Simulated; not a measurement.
## Te on Mo(110): change of the work function

Aim: the work function of Mo(110) at several coverages of Te (hollow site), and the dipole that each adsorbate carries.

Method: plane-wave DFT, LDA, built-in PAW, in the first sound run; inputs show where later runs differ.

## 1. The starting structure

The cell holds 4 atoms: 4 Mo. Its edges and angles: a = 2.728 Å, b = 2.728 Å, c = 24.682 Å, α = 90.0°, β = 90.0°, γ = 70.5°. Vacuum lies along c.

## 2. The clean slab

The bare slab comes first, as the zero from which every change is counted. The two lowest layers are held at bulk places and the upper ones relax. The dipole correction removes the false field that a one-sided slab makes across the periodic vacuum, so each face gets a flat vacuum level of its own.

The input, input.yaml:

```yaml
crystal:
  lattice:
    - [2.2273863607, -1.575, 0.0]
    - [2.2273863607, 1.575, 0.0]
    - [0.0, 0.0, 24.6821590822]
  atoms:
    - { symbol: Mo, position: [0.0, 0.0, 0.3646358477] }
    - { symbol: Mo, position: [0.5, 0.5, 0.4548786159] }
    - { symbol: Mo, position: [0.0, 0.0, 0.5451213841] }
    - { symbol: Mo, position: [0.5, 0.5, 0.6353641523] }
kpoints:
  mp_grid: { grid: [12, 12, 1] }
hamiltonian:
  xc: lda
scf:
  occupations: { method: fermi_dirac, width: 0.1 }
  convergence: { dr2_threshold: 1.0e-08 }
efield:
  axis: 3
  dipole_correction: true
  ramp_position: 0.97
  ramp_width: 0.06
relax:
  f_tol: 0.02
  max_steps: 60
  constraints: [{ sites: [0, 1] }]
output:
  write_potential: true
  write_density: true
  volumetric_format: npy
```

The run is started by

```sh
$ dft run input.yaml --threads 4 --pin off --max-ram 6144MiB --backend cpu --events-out ev --progress --plain --runs-dir out
```

Numbers of over 12 decimals in the logs are rounded to 6 here.

The program printed:

```text
Engine: dft, aarch64-unknown-linux-gnu
Pseudopotentials: kind: paw
Pseudopotential: Mo, paw, valence charge 14, recommended cutoff 420 eV (normal), Mo.paw
Functional definition: SPW92
  exchange = slater_x
  correlation = pw_c
Crystal: 4 atoms, lattice volume = 173.177 Å³
Basis set: ecut = 420 eV, 3445 PW (Γ)
Bands: 34, of which v1, the nominal top of the filled ones, is band 28 counted from 1 (27 counted from 0)
Symmetry: 4 space group operations
k-points: 43 of 144
Non-local potential: Mo, projectors of the file, l = 0: 3, l = 1: 2, l = 2: 2, l = 3: 1
PAW form: soft (Blöchl's): semilocal exchange-correlation on the pseudo side does not see the compensation charge
PAW frozen core: Mo, regenerated for the run's functional, and the local potential with it (the file was generated under x = pbe(κ = 0.804, μ = 0.219515), c = pbe(β = 0.066725))
PAW one-centre angular grid: Mo, 590 points (default); XC on 64 Gauss nodes
Initial density: superposition of atomic densities (neutral atoms: chi_scale 0, normalization atom), corrected by the library's trained network
Initial wavefunctions: pseudopotential atomic-orbital guess
Functional: x = slater, c = lda
SCF iter   1: F=—  HF=-19368.474709 eV  |F-HF|=—  |Δ(HF+E_count)|=         —  Δρ=5.67e-3  dr2=1.69e-1  ethr=1.77e-3  p=-0.000 e·Å  D=-4.77e-14 V/Å  ΔV_dip=0.00 eV  dr2_dipole=1.33e-6  V_vac-E_F(+/−)=5.14/5.14 eV  ⟨swp⟩=9.1  Hψ=15922  notcnv=0  defer=4
efield: sawtooth ramp at fractional position 0.9700 (set: `efield.ramp_position`, or a place that a band, a saddle search or an elastic batch's reference lends), width 0.0600; the density the first Hamiltonian is built on has a dipole p = -0.000 e·Å; the dipole correction subtracts the counter field D = -4.77e-14 V/Å, which shifts the + side's vacuum level by +0.00 eV against the − side's; the planar-averaged density in the ramp window peaks in size at 1.4e-5 e/Å³
automatic band count: the SCF goes on with 40 bands, as 34 were too few: the levels above may hold too much charge
preconditioner: auto → LDOS  [metal: Δε(μ)=0.011 eV  Ē_g=5.168 eV  σ=0.100 eV  W_gap=0.03  n_scr=16 (ndim 8)  ℏωp=13.8 eV  f_vac=0.563  D(μ)=3.58/eV (n_scr^D=14)  β→1.0]
SCF iter   2: F=—  HF=-19368.468181 eV  |F-HF|=—  |Δ(HF+E_count)|=   6.53e-3  Δρ=2.29e-3  dr2=2.66e-2  ethr=3.02e-4  p=0.000 e·Å  D=1.37e-5 V/Å  ΔV_dip=-0.00 eV  dr2_dipole=1.25e-6  V_vac-E_F(+/−)=5.00/5.00 eV  ⟨swp⟩=2.0  Hψ=2734  notcnv=0  defer=19
SCF iter   3: F=—  HF=-19368.465056 eV  |F-HF|=—  |Δ(HF+E_count)|=   3.13e-3  Δρ=6.24e-4  dr2=2.14e-3  ethr=4.75e-5  p=0.000 e·Å  D=7.34e-6 V/Å  ΔV_dip=-0.00 eV  dr2_dipole=1.57e-7  V_vac-E_F(+/−)=5.01/5.01 eV  ⟨swp⟩=2.5  Hψ=2680  notcnv=0  defer=19
SCF iter   4: F=—  HF=-19368.464669 eV  |F-HF|=—  |Δ(HF+E_count)|=   3.86e-4  Δρ=1.57e-4  dr2=1.25e-4  ethr=3.82e-6  p=0.000 e·Å  D=4.19e-6 V/Å  ΔV_dip=-0.00 eV  dr2_dipole=3.79e-8  V_vac-E_F(+/−)=5.00/5.00 eV  ⟨swp⟩=2.6  Hψ=2484  notcnv=0  defer=19
SCF iter   5: F=—  HF=-19368.464667 eV  |F-HF|=—  |Δ(HF+E_count)|=   2.40e-6  Δρ=4.34e-5  dr2=6.91e-6  ethr=2.24e-7  p=0.000 e·Å  D=1.77e-6 V/Å  ΔV_dip=-0.00 eV  dr2_dipole=2.99e-9  V_vac-E_F(+/−)=4.99/4.99 eV  ⟨swp⟩=2.3  Hψ=2354  notcnv=0  defer=19
SCF iter   6: F=—  HF=-19368.464739 eV  |F-HF|=—  |Δ(HF+E_count)|=   7.24e-5  Δρ=1.59e-5  dr2=1.21e-6  ethr=1.23e-8  p=0.000 e·Å  D=4.63e-7 V/Å  ΔV_dip=-0.00 eV  dr2_dipole=3.08e-11  V_vac-E_F(+/−)=4.99/4.99 eV  ⟨swp⟩=2.3  Hψ=2536  notcnv=0  defer=19
SCF iter   7: F=—  HF=-19368.464739 eV  |F-HF|=—  |Δ(HF+E_count)|=   4.94e-8  Δρ=4.31e-6  dr2=7.25e-8  ethr=2.15e-9  p=0.000 e·Å  D=7.69e-8 V/Å  ΔV_dip=-0.00 eV  dr2_dipole=4.13e-11  V_vac-E_F(+/−)=4.99/4.99 eV  ⟨swp⟩=2.3  Hψ=2316  notcnv=0  defer=19
SCF iter   8: F=-19368.464740 eV  HF=-19368.464740 eV  |F-HF|=3.26e-9  |Δ(HF+E_count)|=   5.50e-8  Δρ=1.41e-6  dr2=7.30e-9  ethr=1.79e-11  p=0.000 e·Å  D=5.06e-8 V/Å  ΔV_dip=-0.00 eV  dr2_dipole=8.68e-13  V_vac-E_F(+/−)=4.99/4.99 eV  ⟨swp⟩=10.4  Hψ=11405  notcnv=0
SCF 1 converged in 8 iterations: F = -19368.464740 eV  dr2 = 7.30e-9
  greatest PAW one-centre occupation: 0.999 electrons in one spin orbital (limit 2), on the Mo atom at site 1 (counted from 0), in its partial waves of l = 0
relax step   1: F+E_penalty+E_count = -19368.46473953 eV  Δ(F+E_penalty+E_count) = +0.000e0 eV  max|allowed force component| = 1.068e0 eV/Å  Δτ_max = 0.0000 Å  (8 SCF iters, accepted)
Bands: 40, of which v1, the nominal top of the filled ones, is band 28 counted from 1 (27 counted from 0)
Initial density: handed on by an earlier stage of this run
Initial wavefunctions: those handed on with the density
iter 1 solved again at ethr=1.42e-3 eV; its pass at ethr=3.10e-3 eV (dr2=7.95e-1 eV) is discarded
SCF iter   1: F=—  HF=-19368.616422 eV  |F-HF|=—  |Δ(HF+E_count)|=         —  Δρ=1.26e-2  dr2=7.83e-1  ethr=1.42e-3  p=0.000 e·Å  D=4.72e-7 V/Å  ΔV_dip=-0.00 eV  dr2_dipole=3.49e-2  V_vac-E_F(+/−)=5.01/5.01 eV  ⟨swp⟩=1.4  Hψ=6992  notcnv=0  defer=24
efield: sawtooth ramp at fractional position 0.9700 (set: `efield.ramp_position`, or a place that a band, a saddle search or an elastic batch's reference lends), width 0.0600; the density the first Hamiltonian is built on has a dipole p = 0.000 e·Å; the dipole correction subtracts the counter field D = 4.72e-7 V/Å, which shifts the + side's vacuum level by -0.00 eV against the − side's; the planar-averaged density in the ramp window peaks in size at 2.4e-6 e/Å³
preconditioner: auto → LDOS  [metal: Δε(μ)=0.029 eV  Ē_g=5.321 eV  σ=0.100 eV  W_gap=0.07  n_scr=16 (ndim 8)  ℏωp=13.8 eV  f_vac=0.571  D(μ)=3.70/eV (n_scr^D=14)  β→1.0]
SCF iter   2: F=—  HF=-19368.567561 eV  |F-HF|=—  |Δ(HF+E_count)|=   4.89e-2  Δρ=5.29e-3  dr2=1.65e-1  ethr=1.40e-3  p=0.008 e·Å  D=8.08e-3 V/Å  ΔV_dip=-0.20 eV  dr2_dipole=1.72e-3  V_vac-E_F(+/−)=4.80/5.00 eV  ⟨swp⟩=2.3  Hψ=2696  notcnv=0  defer=25
SCF iter   3: F=—  HF=-19368.553282 eV  |F-HF|=—  |Δ(HF+E_count)|=   1.43e-2  Δρ=2.35e-3  dr2=3.15e-2  ethr=2.95e-4  p=0.007 e·Å  D=6.97e-3 V/Å  ΔV_dip=-0.17 eV  dr2_dipole=5.26e-4  V_vac-E_F(+/−)=4.83/5.01 eV  ⟨swp⟩=2.7  Hψ=3284  notcnv=0  defer=27
SCF iter   4: F=—  HF=-19368.546547 eV  |F-HF|=—  |Δ(HF+E_count)|=   6.74e-3  Δρ=5.38e-4  dr2=1.27e-3  ethr=5.63e-5  p=0.008 e·Å  D=7.94e-3 V/Å  ΔV_dip=-0.20 eV  dr2_dipole=4.82e-5  V_vac-E_F(+/−)=4.80/5.00 eV  ⟨swp⟩=2.7  Hψ=2752  notcnv=0  defer=27
[...]
SCF iter   5: F=—  HF=-19368.560385 eV  |F-HF|=—  |Δ(HF+E_count)|=   9.11e-6  Δρ=4.82e-5  dr2=8.72e-6  ethr=1.39e-7  p=0.007 e·Å  D=6.98e-3 V/Å  ΔV_dip=-0.17 eV  dr2_dipole=7.58e-7  V_vac-E_F(+/−)=4.85/5.02 eV  ⟨swp⟩=3.2  Hψ=3373  notcnv=0  defer=27
SCF iter   6: F=—  HF=-19368.560460 eV  |F-HF|=—  |Δ(HF+E_count)|=   7.47e-5  Δρ=1.82e-5  dr2=1.75e-6  ethr=1.56e-8  p=0.006 e·Å  D=6.72e-3 V/Å  ΔV_dip=-0.17 eV  dr2_dipole=1.88e-7  V_vac-E_F(+/−)=4.85/5.02 eV  ⟨swp⟩=2.3  Hψ=2257  notcnv=0  defer=27
SCF iter   7: F=—  HF=-19368.560460 eV  |F-HF|=—  |Δ(HF+E_count)|=   1.35e-7  Δρ=5.74e-6  dr2=1.06e-7  ethr=3.12e-9  p=0.006 e·Å  D=6.57e-3 V/Å  ΔV_dip=-0.16 eV  dr2_dipole=6.72e-10  V_vac-E_F(+/−)=4.86/5.02 eV  ⟨swp⟩=2.3  Hψ=2146  notcnv=0  defer=27
SCF iter   8: F=—  HF=-19368.560460 eV  |F-HF|=—  |Δ(HF+E_count)|=   1.60e-8  Δρ=2.26e-6  dr2=1.93e-8  ethr=1.79e-11  p=0.006 e·Å  D=6.53e-3 V/Å  ΔV_dip=-0.16 eV  dr2_dipole=9.37e-11  V_vac-E_F(+/−)=4.86/5.02 eV  ⟨swp⟩=11.0  Hψ=12040  notcnv=0
SCF iter   9: F=-19368.560460 eV  HF=-19368.560460 eV  |F-HF|=4.11e-10  |Δ(HF+E_count)|=   2.04e-9  Δρ=6.55e-7  dr2=1.34e-9  ethr=1.79e-11  p=0.006 e·Å  D=6.52e-3 V/Å  ΔV_dip=-0.16 eV  dr2_dipole=2.08e-11  V_vac-E_F(+/−)=4.86/5.02 eV  ⟨swp⟩=10.0  Hψ=10579  notcnv=0
SCF 3 converged in 9 iterations: F = -19368.560460 eV  dr2 = 1.34e-9
  greatest PAW one-centre occupation: 0.999 electrons in one spin orbital (limit 2), on the Mo atom at site 2 (counted from 0), in its partial waves of l = 0
relax step   3: F+E_penalty+E_count = -19368.56046009 eV  Δ(F+E_penalty+E_count) = -1.388e-2 eV  max|allowed force component| = 1.706e-1 eV/Å  Δτ_max = 0.0797 Å  (9 SCF iters, accepted)
SCF iter   1: F=—  HF=-19368.567192 eV  |F-HF|=—  |Δ(HF+E_count)|=         —  Δρ=3.16e-3  dr2=7.03e-2  ethr=1.74e-3  p=0.006 e·Å  D=6.52e-3 V/Å  ΔV_dip=-0.16 eV  dr2_dipole=9.81e-3  V_vac-E_F(+/−)=4.86/5.02 eV  ⟨swp⟩=3.0  Hψ=3004  notcnv=0  defer=28
efield: sawtooth ramp at fractional position 0.9700 (set: `efield.ramp_position`, or a place that a band, a saddle search or an elastic batch's reference lends), width 0.0600; the density the first Hamiltonian is built on has a dipole p = 0.006 e·Å; the dipole correction subtracts the counter field D = 6.52e-3 V/Å, which shifts the + side's vacuum level by -0.16 eV against the − side's; the planar-averaged density in the ramp window peaks in size at 3.5e-6 e/Å³
preconditioner: auto → LDOS  [metal: Δε(μ)=0.041 eV  Ē_g=5.300 eV  σ=0.100 eV  W_gap=0.10  n_scr=16 (ndim 8)  ℏωp=13.8 eV  f_vac=0.572  D(μ)=3.53/eV (n_scr^D=14)  β→1.0]
SCF iter   2: F=—  HF=-19368.564576 eV  |F-HF|=—  |Δ(HF+E_count)|=   2.62e-3  Δρ=1.20e-3  dr2=8.74e-3  ethr=1.26e-4  p=0.007 e·Å  D=6.82e-3 V/Å  ΔV_dip=-0.17 eV  dr2_dipole=6.68e-4  V_vac-E_F(+/−)=4.85/5.02 eV  ⟨swp⟩=1.3  Hψ=2081  notcnv=0  defer=28
SCF iter   3: F=—  HF=-19368.563699 eV  |F-HF|=—  |Δ(HF+E_count)|=   8.77e-4  Δρ=4.64e-4  dr2=8.80e-4  ethr=1.56e-5  p=0.006 e·Å  D=6.39e-3 V/Å  ΔV_dip=-0.16 eV  dr2_dipole=3.40e-5  V_vac-E_F(+/−)=4.86/5.02 eV  ⟨swp⟩=2.0  Hψ=2284  notcnv=0  defer=28
SCF iter   4: F=—  HF=-19368.563587 eV  |F-HF|=—  |Δ(HF+E_count)|=   1.12e-4  Δρ=7.50e-5  dr2=3.46e-5  ethr=1.57e-6  p=0.006 e·Å  D=6.45e-3 V/Å  ΔV_dip=-0.16 eV  dr2_dipole=3.96e-6  V_vac-E_F(+/−)=4.85/5.01 eV  ⟨swp⟩=2.3  Hψ=2664  notcnv=0  defer=28
SCF iter   5: F=—  HF=-19368.563581 eV  |F-HF|=—  |Δ(HF+E_count)|=   6.61e-6  Δρ=2.44e-5  dr2=3.32e-6  ethr=6.17e-8  p=0.006 e·Å  D=6.47e-3 V/Å  ΔV_dip=-0.16 eV  dr2_dipole=3.28e-7  V_vac-E_F(+/−)=4.85/5.01 eV  ⟨swp⟩=2.7  Hψ=2994  notcnv=0  defer=28
SCF iter   6: F=—  HF=-19368.563654 eV  |F-HF|=—  |Δ(HF+E_count)|=   7.32e-5  Δρ=9.53e-6  dr2=1.93e-7  ethr=5.93e-9  p=0.006 e·Å  D=6.48e-3 V/Å  ΔV_dip=-0.16 eV  dr2_dipole=1.25e-9  V_vac-E_F(+/−)=4.85/5.01 eV  ⟨swp⟩=2.0  Hψ=2194  notcnv=0  defer=28
SCF iter   7: F=—  HF=-19368.563654 eV  |F-HF|=—  |Δ(HF+E_count)|=   1.89e-7  Δρ=3.14e-6  dr2=2.59e-8  ethr=3.45e-10  p=0.006 e·Å  D=6.50e-3 V/Å  ΔV_dip=-0.16 eV  dr2_dipole=2.18e-9  V_vac-E_F(+/−)=4.85/5.01 eV  ⟨swp⟩=2.8  Hψ=2917  notcnv=0  defer=28
SCF iter   8: F=-19368.563654 eV  HF=-19368.563654 eV  |F-HF|=1.05e-9  |Δ(HF+E_count)|=   1.89e-8  Δρ=1.00e-6  dr2=3.04e-9  ethr=1.79e-11  p=0.006 e·Å  D=6.51e-3 V/Å  ΔV_dip=-0.16 eV  dr2_dipole=4.15e-11  V_vac-E_F(+/−)=4.85/5.01 eV  ⟨swp⟩=10.2  Hψ=11016  notcnv=0
SCF 4 converged in 8 iterations: F = -19368.563654 eV  dr2 = 3.04e-9
relax step   4: F+E_penalty+E_count = -19368.56365401 eV  Δ(F+E_penalty+E_count) = -3.194e-3 eV  max|allowed force component| = 8.541e-3 eV/Å  Δτ_max = 0.0308 Å  (8 SCF iters, accepted)
NSCF: frozen V_eff on 43 k-points
the band table was solved once a step of the walk had ended and its energy, with any forces and stress, was formed, with the checks that follow a solve (8395 applications of the Hamiltonian). They found nothing against the state; the energy, forces and stress were not computed again (output.eigenvalues in the input reference)
WARN: The output density's exchange-correlation potential varies sharply where the density is thin. Do not read a vacuum level from v_tot or v_xc, or from such a field of the output density. On a cell that repeats whose density bears no net charge and no dipole along the vacuum's axis use v_es (v_loc + v_h of the components); under efield.dipole_correction with no amplitude use v_es + v_field, which holds any externa [...]
SCF converged after 8 iterations
Free energy (F): -19368.563654 eV
Harris-Foulkes:  -19368.563654 eV  (|F-HF|=1.05e-9)
Internal energy: -19368.446172 eV  (E = F + TS)
E sigma→0 (E₀):  -19368.504913 eV
Entropy (-TS):   -0.117482 eV (-29.370 meV/atom)
Fermi energy:    4.455977 eV
Dipole field:    D = 0.006521 V/Å  (p = 0.006241 e·Å, saw-weighted, corrected)
Work function:   Φ+ = 4.8521 eV   Φ− = 5.0130 eV
Levels:          The Fermi level and band energies are counted from a zero that moves with the ramp; work functions are not
--- Per-component energies (eV) ---
  E_band       = -1143.121567
  E_kinetic    = 1762.041375
  E_local      = -74687.834995  (includes V_loc(G=0)·N_el)
  E_nonlocal   = 593.557159
  E_hartree    = 36344.963906
  E_xc         = -726.370680
  E_vxc        = -910.309455  (∫ρ·V_xc dr)
  E_paw        = -12358.140197  (= ΣΔE_a)
  E_vpaw       = -590.520655  (= ΣTr[D̂ρ^β])
  E_aug_tail   = 0.000120  (compensation charges beyond the density's cutoff)
  E_efield     = 0.000020  (sawtooth field / dipole correction)
  E_vefield    = 0.022464  (∫n·V_field dr)
  E_ewald      = 29701.445855
  E_core_change = 1.891265  (= ΣΔE_core)
  E_smearing   = -0.117482  (= −TS)
  E_closure    = -0.000000  (closes the sum)
  Σ components = -19368.563654   (vs F -19368.563654, Δ=0.00e0)
--- Forces (eV/Å), atoms counted from 1 ---
  atom   1  Mo     0.00000000     0.00000000     0.95526259
  atom   2  Mo     0.00000000    -0.00000000    -0.96001860
  atom   3  Mo     0.00000000     0.00000000     0.00854126
  atom   4  Mo     0.00000000    -0.00000000    -0.00394518
  max |Σ_I F_I| component: 1.60e-4 eV/Å
--- Band table (eV; the first three rows and the last of 43) ---
  k-point 0: bands = [... 24 lower, 3.0028, 3.1717, 3.2038, 3.2427, 4.6318, 4.7683, 5.5686, 5.6208, ... 8 higher]
  k-point 1: bands = [... 24 lower, 2.9074, 2.9810, 3.2688, 3.5812, 4.2793, 4.9435, 5.2223, 5.4144, ... 8 higher]
  k-point 2: bands = [... 24 lower, 2.6240, 2.7795, 3.4270, 3.7649, 4.2284, 4.3190, 5.2656, 5.3842, ... 8 higher]
  k-point 42: bands = [... 24 lower, 2.9060, 4.9860, 5.0609, 5.2627, 5.5582, 6.0271, 7.1470, 7.5121, ... 8 higher]
--- Relaxed structure (4 steps of the walk, 4 accepted, 0 SCFs on fresh bases) ---
  F+E_penalty+E_count = -19368.56365401 eV   max|allowed force component| = 8.541e-3 eV/Å
  atoms:
    - { symbol: Mo, position: [0.0, 0.0, 0.364636] }
    - { symbol: Mo, position: [0.500000, 0.500000, 0.454879] }
    - { symbol: Mo, position: [8.176592533911514e-19, -8.176592533911514e-19, 0.543242] }
    - { symbol: Mo, position: [0.500000, 0.500000, 0.627293] }
```

Wall time 23 s (4 threads of Arm Neoverse V2, shared host); peak memory 0.52 GiB.

The steps of the relaxation:

```tsv
step	energy less that of the first step (eV)	largest force component (eV/Å)
1	0.0000	1.0676
2	-0.0818	0.6803
3	-0.0957	0.1706
4	-0.0989	0.0085
```

Forces are held to the 4 operations that the run works with; a distortion that breaks them can't arise in this run.

The atoms that moved most (Å):

```tsv
atom	dx	dy	dz	length
Mo4	0.000	0.000	-0.199	0.199
Mo3	0.000	0.000	-0.046	0.046
```

Final coordinates:

```cif
data_structure
_symmetry_space_group_name_H-M 'P 1'
_symmetry_Int_Tables_number 1
_cell_length_a 2.7280
_cell_length_b 2.7280
_cell_length_c 24.6822
_cell_angle_alpha 90.000
_cell_angle_beta 90.000
_cell_angle_gamma 70.529
_cell_volume 173.18
loop_
_atom_site_label
_atom_site_type_symbol
_atom_site_fract_x
_atom_site_fract_y
_atom_site_fract_z
_atom_site_occupancy
Mo1 Mo 0.00000 0.00000 0.36464 1
Mo2 Mo 0.50000 0.50000 0.45488 1
Mo3 Mo 0.00000 0.00000 0.54324 1
Mo4 Mo 0.50000 0.50000 0.62729 1
```

Numbers from this step:

- energy at zero smearing: -19368.5049 eV
- work function, upper face: 4.852 eV
- work function, lower face: 5.013 eV
- dipole along the normal: 0.006241 e·Å
- step between the vacuum levels: -0.1610 eV

Running mean over 2.227 Å of the planar mean; the ramp of the sawtooth is left out. The electron's electrostatic potential energy less the Fermi level by z:

```tsv
z (Å)	electron's electrostatic potential energy less the Fermi level (eV)
3.5	5.01
4.0	5.01
4.5	5.01
5.0	5.00
5.5	4.97
6.0	4.87
6.5	4.55
7.0	3.52
7.5	0.154
8.0	-5.75
8.5	-10.6
9.0	-12.2
9.5	-12.5
10.0	-12.5
10.5	-12.6
11.0	-12.7
11.5	-12.9
12.0	-13.2
12.5	-13.3
13.0	-13.1
13.5	-13.1
14.0	-14.0
14.5	-14.4
15.0	-13.6
15.5	-12.5
16.0	-10.6
16.5	-5.64
17.0	0.228
17.5	3.43
18.0	4.42
18.5	4.72
19.0	4.81
19.5	4.84
20.0	4.85
20.5	4.85
21.0	4.85
21.5	4.85
```

The relaxation took 4 steps and lowered the energy by 0.099 eV; the largest force on the free atoms ends at 0.0085 eV/Å.

The work function of the upper face is 4.85 eV.

[end of part 1 of 5]

[Logs are printed without paths, hosts, clocks, repeated set-up lines and the standing remarks that a program may print on its own settings, such as how far it seeks lower states.]

[Hosts, paths, dates, database ids (printed as entryN), source tags and the programs' standing remarks are cut or masked in the printed files.]

[Maps of the electrostatic potential energy from the program leave out the sawtooth potential of an applied field or a dipole correction, so their vacuum need not be flat; planar profiles and work functions include it.]
